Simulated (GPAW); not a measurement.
Entries from a set of simulations; values are calculated unless marked as measured.

### 1T-SrCl2 monolayer in an electric field

The cell holds 3 atoms: 2 Cl and 1 Sr. Its edges and angles: a = 4.454 Å, b = 4.454 Å, c = 16.799 Å, α = 90.0°, β = 90.0°, γ = 120.0°. Vacuum lies along c.

* method: GPAW, PAW setups; slab in vacuum (and 2 further levels or steps)
* program: GPAW 26.7.0
* settings of one run: mode pw, cutoff 400 eV, PBE, k mesh (9, 9), fermi-dirac smearing, smearing width 0.05 eV, nbands 160, dipole on, probe 4.8 Å, vac 7 Å
* cost: 9 runs, 14 min in all on 1 thread of Arm Neoverse V1, shared host (the runs of this entry)
* notes: The layer’s cell and atoms come from the relaxation; spin-orbit coupling and temperature are left out.
* work function, both faces (Fermi level placed in the gap by the smearing): 5.42 eV
* ionisation energy from the upper face (highest filled level on the mesh): 7.96 eV
* electron affinity from the upper face (lowest empty Kohn-Sham level on the mesh): 2.20 eV
* dipole along the normal: -2.1e-4 e Å
* induced dipole per field: 0.325 e Å per V/Å
* out-of-plane polarisability per area, α/(ε0 A): 3.42 Å

The field induces 0.325 e Å per V/Å, a polarisable thickness α/(ε0 A) of 3.42 Å beside 2.80 Å between the outermost nuclei. A perfect conductor would give the distance between its two image planes; a dielectric of thickness t gives t(1 - 1/ε). The levels nearest the Fermi level on the mesh lie 5.77 eV apart, so the slab is gapped there: the smearing puts the Fermi level inside the gap, and from either face the ionisation energy is the work function plus 2.5 eV. Both are Kohn-Sham levels on the mesh, and semilocal gaps are too small, so the affinity tends to come out too large and the ionisation energy too small.

[Hosts, paths, dates, database ids (printed as entryN), source tags and the programs' standing remarks are cut or masked in the printed files.]
